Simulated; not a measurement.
## Pb wire along [111], 6 atoms a period: bands by functional and under strain

Wanted: the relaxed geometry and the bands of the Pb wire along [111], 6 atoms a period.

Calculated with an electronic-structure code; DFT PBE, plane waves, PAW; relaxation of a wire's period, in the first sound run; inputs show where later runs differ.

Report form: the programs' logs are mostly left out.

### 1. The structure

The cell holds 6 atoms: 6 Pb. Its edges and angles: a = 10.357 Å, b = 10.907 Å, c = 8.712 Å, α = 90.0°, β = 90.0°, γ = 90.0°. Vacuum lies along a and b. The structure's axis is c.

### 2. The relaxed wire

Band widths follow the bond lengths, so the wire is relaxed first. The atoms and the third cell vector are free; the box across stays fixed as vacuum. A Fermi-Dirac smearing is set since the result may be a metal. The pressure printed is a third of the stress's trace over the whole box, vacuum included; only the stress along the axis is relaxed.

Contents of input.yaml:

```yaml
crystal:
  lattice:
    - [10.357, 0.0, 0.0]
    - [0.0, 10.907, 0.0]
    - [0.0, 0.0, 8.7122155621]
  atoms:
    - { symbol: Pb, position: [0.32828039, 0.499998982, 0.0] }
    - { symbol: Pb, position: [0.671695193, 0.499998982, 0.0] }
    - { symbol: Pb, position: [0.499987791, 0.405862698, 0.333333333] }
    - { symbol: Pb, position: [0.671695193, 0.688271551, 0.333333333] }
    - { symbol: Pb, position: [0.499987791, 0.594135266, 0.666666667] }
    - { symbol: Pb, position: [0.671695193, 0.311726414, 0.666666667] }
kpoints:
  mp_grid: { grid: [1, 1, 10] }
scf:
  occupations: { method: fermi_dirac, width: 0.05 }
hamiltonian:
  xc: pbe
relax:
  cell: { fix: [a, b, alpha, beta, gamma] }
  max_steps: 60
```

The run is started by

```console
$ dft run input.yaml --threads 8 --pin off --max-ram 16384MiB --backend cpu --events-out ev --progress --plain --runs-dir out
```

Elapsed: 54 s, on 8 threads of Intel Xeon Platinum 8488C (Sapphire Rapids), shared host; peak memory 1.6 GiB.

Relaxation path (22 of 26):

```csv
step,energy less that of the first step (eV),largest force component (eV/Å),pressure (GPa),volume (Å³)
1,0.0000,1.3257,-1.33,984.17
2,-1.0191,0.9814,-0.98,964.11
3,-1.5631,0.2387,-0.33,943.40
5,-2.0814,0.0967,-0.12,878.88
6,-2.1147,0.1041,0.05,858.26
7,-2.1187,0.0424,0.01,863.08
8,-2.1196,0.0183,-0.04,865.65
9,-2.1198,0.0073,-0.03,865.06
11,-2.1201,0.0073,-0.03,864.95
12,-2.1214,0.0186,-0.03,865.42
13,-2.1278,0.0501,-0.03,866.90
14,-2.1688,0.1306,-0.03,860.88
15,-2.2428,0.1551,-0.08,857.74
16,-2.3626,0.1847,-0.16,851.99
18,-2.7290,0.2391,-0.35,828.59
19,-2.9666,0.1841,-0.15,804.24
20,-3.1093,0.1180,-0.13,770.66
21,-3.0724,0.2542,0.13,739.79
22,-3.1300,0.0547,-0.07,764.23
24,-3.1333,0.0163,-0.05,763.81
25,-3.1334,0.0043,-0.05,763.77
26*,-3.1309,0.0044,-0.05,763.77
```

Relaxation steps marked * repeat the geometry before them on a plane-wave basis chosen anew for their cell, so energy and pressure can jump there. Other such steps can lie between the rows shown. Relaxation step 21 was tried and not accepted.

Forces are held to the 2 operations that the run works with; a distortion that breaks them can't arise in this run.

```
cell as run  before  after   change
      c (Å)   8.712  6.761  -22.4 %
```

The atoms that moved most (Å, along periodic axes as changes of fractional coordinates times the final cell, across vacuum about the mean position):

```csv
atom,dx,dy,dz,length
Pb6,-1.186,-0.042,0.792,1.427
Pb4,-1.186,0.042,-0.792,1.427
Pb2,0.643,0.000,0.000,0.643
Pb5,0.593,0.215,0.043,0.632
Pb3,0.593,-0.215,-0.043,0.632
Pb1,0.542,0.000,0.000,0.542
```

Final coordinates:

```cif
data_structure
_symmetry_space_group_name_H-M 'P 1'
_symmetry_Int_Tables_number 1
_cell_length_a 10.3570
_cell_length_b 10.9070
_cell_length_c 6.7612
_cell_angle_alpha 90.000
_cell_angle_beta 90.000
_cell_angle_gamma 90.000
_cell_volume 763.77
loop_
_atom_site_label
_atom_site_type_symbol
_atom_site_fract_x
_atom_site_fract_y
_atom_site_fract_z
_atom_site_occupancy
Pb1 Pb 0.38066 0.50000 0.00000 1
Pb2 Pb 0.73380 0.50000 0.00000 1
Pb3 Pb 0.55723 0.38617 0.32696 1
Pb4 Pb 0.55721 0.69216 0.21612 1
Pb5 Pb 0.55723 0.61383 0.67304 1
Pb6 Pb 0.55721 0.30784 0.78388 1
```

Numbers from this step:

| Item | Value |
| --- | --- |
| energy at zero smearing | -71436.0848 eV |
| cell length along the wire | 6.761 Å |

The cell's length comes to 6.761 Å with spin left out. That is -22 % against the start, more than a small adjustment. 2 contacts a cell pass between under 1.1 and over 1.27 times the sum of covalent radii, so the wire has rearranged from the shape that names it.

### 3. Bands of the perfect wire

This step: DFT PBE, plane waves, PAW; channels and complex bands of a perfect wire.

At the relaxed period the Bloch states of the perfect wire are found at each energy: those that move forward count the open channels, and those that decay describe how a disturbance dies away inside the wire itself. An energy step of 0.035 eV is under the 0.039 eV that the program asks for its thermal average at 300 K.

Contents of input.yaml:

```yaml
crystal:
  lattice:
    - [10.357, 0.0, 0.0]
    - [0.0, 10.907, 0.0]
    - [0.0, 0.0, 6.761203685]
  atoms:
    - { symbol: Pb, position: [0.380658051, 0.5, 0.0] }
    - { symbol: Pb, position: [0.733797311, 0.5, 0.0] }
    - { symbol: Pb, position: [0.557231213, 0.386166506, 0.32696375] }
    - { symbol: Pb, position: [0.557211882, 0.692164469, 0.21612309] }
    - { symbol: Pb, position: [0.557231213, 0.613833494, 0.67303625] }
    - { symbol: Pb, position: [0.557211882, 0.307835531, 0.78387691] }
kpoints:
  mp_grid: { grid: [1, 1, 12] }
  band_path: { path: ["Γ", Z], npoints: 50 }
scf:
  occupations: { method: fermi_dirac, width: 0.05 }
hamiltonian:
  xc: pbe
output:
  transmission:
    e_range: [-2, 2]
    de: 0.035
    kmesh: [1, 1]
    reduced_basis: true
    leads: [[0, 0]]
  dos: { e_range: [-5, 4] }
  write_potential: true
  write_density: true
  volumetric_format: npy
  elf: true
```

It took 67 s on 8 threads; peak memory 2.8 GiB.

Numbers from this step:

- energy at zero smearing: -71436.0734 eV
- channels at the energy nearest the Fermi level, one spin: 3
- conductance of the lead as this run defines it: 3.000 G₀
- band gap: 0 eV

The open channels of the lead, one spin by energy, zero at the Fermi level:

```csv
energy (eV),"open channels of the lead, one spin"
-2.000,2
-1.895,2
-1.790,3
-1.685,2
-1.615,3
-1.510,2
-1.405,4
-1.300,3
-1.195,3
-1.090,3
-0.985,2
-0.915,1
-0.810,1
-0.705,1
-0.600,1
-0.495,1
-0.390,1
-0.285,1
-0.215,3
-0.110,3
-0.005,3
0.100,3
0.205,3
0.310,3
0.415,1
0.485,4
0.590,2
0.695,2
0.800,2
0.905,2
1.010,2
1.115,2
1.185,2
1.290,2
1.395,3
1.500,2
1.605,2
1.710,2
1.815,2
1.885,3
```

The slowest values at each energy, most degenerate partners merged, listed up to 1.5 1/Å. Im kz of the slowest decaying states against energy, zero at the Fermi level:

```
energy (eV)  decay 1 (Å⁻¹)  decay 2 (Å⁻¹)  decay 3 (Å⁻¹)  decay 4 (Å⁻¹)
    -2.0000          0.132          0.204          0.427          0.440
    -1.7550         0.0330          0.119          0.358          0.456
    -1.5100        0.00308          0.237          0.482          0.809
    -1.2650         0.0379          0.496          0.768          0.882
    -0.9850         0.0652         0.0719          0.502          0.719
    -0.7400         0.0334         0.0755          0.148          0.186
    -0.4950         0.0400         0.0719          0.213          0.229
    -0.2500         0.0165          0.212          0.281          0.478
    -0.0050          0.191          0.339          0.461          0.465
     0.2400          0.144          0.380          0.439          0.647
     0.4850          0.349          0.413          0.594          0.831
     0.7650         0.0500          0.304          0.377          0.525
     1.0100         0.0558          0.130          0.249          0.336
     1.2550         0.0823          0.151          0.230          0.276
     1.5000         0.0626         0.0894          0.224          0.245
     1.7450         0.0556          0.125          0.209          0.349
```

Electronic bands along the path, in eV, zero at the Fermi level:

```csv
point,band 39,band 40,band 41,band 42,band 43,band 44,band 45,band 46
Γ,-1.53,-1.35,-0.98,-0.86,-0.28,1.42,1.76,1.80
halfway,-1.59,-1.28,-1.19,-0.51,0.41,0.98,1.28,1.48
Z,-1.62,-1.01,-0.87,-0.22,0.46,0.81,0.90,1.38
```

Valence density in the cb plane at fractional x = 0.557, with atoms of Pb within 0.2 Å of it. It is the smooth field of the valence electrons, not physical close to the nuclei.

Ten steps, logarithmic in the rise over the least value, from '0' (0.00 × 1e0 e/Å³) to '9' (9.06 × 1e0 e/Å³), each cell a mean:
```
0000000000000000000
0000000000000000000
0000000000000000000
0001110000000000000
0123332100000000000
1246654211111110000
2468986321223322111
2479986422356753211
2357765323579975311
1234432223579985321
1122222112357764211
1112222222233332211
1122345432212222211
1123588753212222221
1124699974223455532
1123588863224688753
1112355532235799863
1001122211124688752
0000000000012355431
0000000000001122110
0000000000000000000
0000000000000000000
0000000000000000000
0000000000000000000
```
Columns run along c (6.8 Å), rows up along b (10.9 Å). Atoms in or near the plane, at fractional coordinates: Pb at (0.33, 0.39), Pb at (0.22, 0.69), Pb at (0.67, 0.61), Pb at (0.78, 0.31).

ELF in the cb plane at fractional x = 0.557, with atoms of Pb within 0.2 Å of it. It is the smooth field of the valence electrons, not physical close to the nuclei.

Ten even steps from '_' (0.00) to '@' (0.60), each cell a mean:
```
________....__________________________
__..::--====--..______________________
..==**##%%%%**==::____________________
--**%%@@@@@@@@##==..__........______..
++##%%%%%%%%@@%%++::..--======::..__..
++####**++**####++--==**######++::..::
++**++..__::****++==**########**==::::
==**==____..++++++++****++++****++----
==++++==--++++==++****--____--**++==--
====++++++++====++++**--____--**++==--
====++++========++++++++====++++====--
--====++++============++++++========--
----====++++++++++++==========++++====
----==++++--::--**++++++========++++==
----++**++______++**++====++++++++++==
----++****--..--****++++++++::..==**++
==::==**####**####**++++**--____::****
==::::++########**====**##**--::++##**
==....::++****++==::==##%%############
--..__..::----::....--**@@@@@@@@@@%%**
..________....______..==##@@@@@@%%##==
______________________::==******++--::
________________________..::::::....__
______________________________________
```
Columns run along c (6.8 Å), rows up along b (10.9 Å). Atoms in or near the plane, at fractional coordinates: Pb at (0.33, 0.39), Pb at (0.22, 0.69), Pb at (0.67, 0.61), Pb at (0.78, 0.31).

Electrostatic potential energy in the cb plane at fractional x = 0.557, with atoms of Pb within 0.2 Å of it. With pseudopotentials it is smooth inside the atoms' cores, unlike the true potential.

Values in eV, 13 rows by 16 columns, each cell a mean:
```
  3   3   3   3   3   3   3   3   3   3   3   3   3   3   3   3
  3   3   3   3   3   3   3   3   3   3   3   3   3   3   3   3
  2  -1  -7 -12 -10  -3   1   3   3   3   3   3   3   3   3   3
 -2 -20 -38 -32 -36 -30  -6   0   0  -4 -11 -11  -4   0   2   2
 -1 -15 -35 -35 -36 -25  -5  -1 -11 -36 -34 -34 -36 -11   0   2
  1   0  -2  -5  -4  -1   1   0  -9 -31 -35 -35 -31  -9   0   1
  1   1   0  -3 -10 -14 -10  -3   0  -2  -5  -5  -2   0   1   1
  1   1  -4 -27 -37 -32 -38 -25  -3   0  -1  -7 -13 -11  -4   0
  1   1  -2 -20 -35 -35 -35 -18  -2  -2 -18 -38 -33 -36 -33  -7
  1   2   2   0  -2  -4  -2   1   1  -1 -13 -33 -35 -35 -26  -5
  3   3   3   3   3   3   3   3   3   2   1  -1  -4  -3   0   2
  3   3   3   3   3   3   3   3   3   3   3   3   3   3   3   3
  3   3   3   3   3   3   3   3   3   3   3   3   3   3   3   3
```
Columns run along c (6.8 Å; values clipped at the 3rd and 97th percentile), rows up along b (10.9 Å). Atoms in or near the plane, at fractional coordinates: Pb at (0.33, 0.39), Pb at (0.22, 0.69), Pb at (0.67, 0.61), Pb at (0.78, 0.31).

By hand: the program gives 2.0575 × 10^14 S/m² over the cell's cross-section of 112.96 Å² = 1.130 × 10^-18 m², so one cell conducts 2.324 × 10^-4 S. Divided by G0 = 2e²/h = 7.748 × 10^-5 S this is 3.00 G0, a resistance of 4.30 kΩ.

At the computed energy nearest the Fermi level there are 3 channels a spin, and the thermal average gives 3.00 G₀.

### 4. Levels at the same atoms, level LDA, cutoff 420 eV

This step: DFT LDA, plane waves, PAW; bands of a perfect wire at the PBE geometry.

The atoms stay at the PBE geometry and the functional changes. At fixed atoms LDA and the gradient-corrected functionals usually give like bands; this run checks that. Against the first PBE run of this kind, the mesh along the wire has 9 points against 12.

input.yaml, the sections that differ from step 3:

```yaml
kpoints:
  mp_grid: { grid: [1, 1, 9] }
  band_path: { path: ["Γ", Z], npoints: 50 }
hamiltonian:
  xc: lda
# crystal, scf: as in step 3
# output: removed
```

Wall time 7.9 s (8 threads); peak memory 2.5 GiB.

Numbers from this step:

| Quantity | Value |
| --- | --- |
| energy at zero smearing | -69610.2935 eV |

The electronic bands at the labelled points (eV, zero at the Fermi level):

```csv
point,band 39,band 40,band 41,band 42,band 43,band 44,band 45,band 46
Γ,-1.49,-1.32,-0.95,-0.82,-0.26,1.43,1.78,1.80
halfway,-1.55,-1.25,-1.16,-0.49,0.43,0.99,1.30,1.48
Z,-1.59,-0.98,-0.84,-0.21,0.48,0.82,0.92,1.38
```

Bands cross the Fermi level, as under PBE at the relaxed period.

### 5. Another level of theory, level PBEsol, cutoff 420 eV

This step: DFT PBEsol, plane waves, PAW; bands of a perfect wire at the PBE geometry.

input.yaml: that of step 4 with these lines changed.

```diff
@@ -18,2 +18,2 @@
 hamiltonian:
-  xc: lda
+  xc: pbesol
```

Run time: 8 s. Hardware: 8 threads; peak memory 2.5 GiB.

Electronic bands along the path, in eV, zero at the Fermi level:

| point | band 39 | band 40 | band 41 | band 42 | band 43 | band 44 | band 45 | band 46 |
| --- | --- | --- | --- | --- | --- | --- | --- | --- |
| Γ | -1.50 | -1.34 | -0.96 | -0.84 | -0.26 | 1.44 | 1.79 | 1.83 |
| halfway | -1.57 | -1.26 | -1.17 | -0.49 | 0.44 | 1.00 | 1.31 | 1.51 |
| Z | -1.60 | -0.99 | -0.86 | -0.21 | 0.48 | 0.83 | 0.93 | 1.40 |

Bands cross the Fermi level, as under PBE at the relaxed period.

### 6. Another level of theory, level r2SCAN, cutoff 500 eV

This step: DFT r2SCAN, plane waves, PAW; bands of a perfect wire at the PBE geometry.

The atoms stay at the PBE geometry and the functional changes. r2SCAN also reads the kinetic-energy density; it often gives larger moments and wider gaps than PBE, at a higher cost. Against the first PBE run of this kind, the cutoff is 500 eV against 420 and the mesh along the wire has 9 points against 12.

input.yaml: that of step 5 with these lines changed.

```diff
@@ -18,2 +18,2 @@
 hamiltonian:
-  xc: pbesol
+  xc: r2scan
```

It took 16 s on 8 threads; peak memory 4 GiB; 2.1 min of CPU time.

Electronic bands along the path, in eV, zero at the Fermi level:

```csv
point,band 39,band 40,band 41,band 42,band 43,band 44,band 45,band 46
Γ,-1.63,-1.46,-1.07,-0.98,-0.27,1.50,1.94,1.96
halfway,-1.70,-1.40,-1.29,-0.54,0.44,1.04,1.40,1.64
Z,-1.74,-1.11,-0.96,-0.18,0.51,0.85,0.95,1.53
```

Bands cross the Fermi level, as under PBE at the relaxed period.

### 7. Two-component spinors

This step: DFT PBE, plane waves, fully relativistic PAW; bands of a perfect wire with spin-orbit coupling.

Spin-orbit coupling mixes the spins and splits bands that cross or touch without it, so it can open or close channels. Fully relativistic datasets take the place of the scalar ones. Against the first PBE run of this kind, the mesh along the wire has 8 points against 12.

input.yaml: that of step 6 with these lines changed.

```diff
@@ -13,3 +13,3 @@
 kpoints:
-  mp_grid: { grid: [1, 1, 9] }
+  mp_grid: { grid: [1, 1, 8] }
   band_path: { path: ["Γ", Z], npoints: 50 }
@@ -18,2 +18,6 @@
 hamiltonian:
-  xc: r2scan
+  xc: pbe
+  pseudopotentials: { kind: paw_fr }
+magnetization:
+  noncollinear: true
+  spin_orbit: true
```

The job ended after 75 s (8 threads; peak memory 8.5 GiB).

Numbers from this step:

| Property | Result |
| --- | --- |
| energy at zero smearing | -71668.7518 eV |

Electronic bands along the path, in eV, zero at the Fermi level:

| point | band 81 | band 82 | band 83 | band 84 | band 85 | band 86 | band 87 | band 88 |
| --- | --- | --- | --- | --- | --- | --- | --- | --- |
| Γ | -0.99 | -0.99 | -0.61 | -0.61 | -0.14 | -0.14 | 1.56 | 1.56 |
| halfway | -1.03 | -1.03 | -0.50 | -0.50 | 0.48 | 0.48 | 1.16 | 1.16 |
| Z | -1.07 | -1.07 | 0.04 | 0.04 | 0.44 | 0.44 | 0.85 | 0.85 |

Bands cross the Fermi level, as under PBE at the relaxed period, with no moment.

### 8. Strain along the wire, period over the relaxed period 0.94

This step: DFT PBE, plane waves, PAW; relaxation at a fixed period.

The period is set to 0.94 times the relaxed one and the atoms relax within it: strain changes bond lengths and angles, which shifts the bands against each other. Against the first PBE run of this kind, the mesh along the wire has 10 points against 12.

The cell differs from the one that the last finished run ended in (c 6.761 → 6.356 Å).

input.yaml: that of step 7 with these lines changed.

```diff
@@ -4,3 +4,3 @@
     - [0.0, 10.907, 0.0]
-    - [0.0, 0.0, 6.761203685]
+    - [0.0, 0.0, 6.3555314639]
   atoms:
@@ -13,3 +13,3 @@
 kpoints:
-  mp_grid: { grid: [1, 1, 8] }
+  mp_grid: { grid: [1, 1, 10] }
   band_path: { path: ["Γ", Z], npoints: 50 }
@@ -19,5 +19,6 @@
   xc: pbe
-  pseudopotentials: { kind: paw_fr }
-magnetization:
-  noncollinear: true
-  spin_orbit: true
+relax:
+  max_steps: 40
+  f_tol: 0.02
+output:
+  stress: true
```

Elapsed: 16 s, on 8 threads; peak memory 2.5 GiB.

[end of part 1 of 2]

[Logs are printed without paths, hosts, clocks, repeated set-up lines and the standing remarks that a program may print on its own settings, such as how far it seeks lower states.]

[Hosts, paths, dates, database ids (printed as entryN), source tags and the programs' standing remarks are cut or masked in the printed files.]
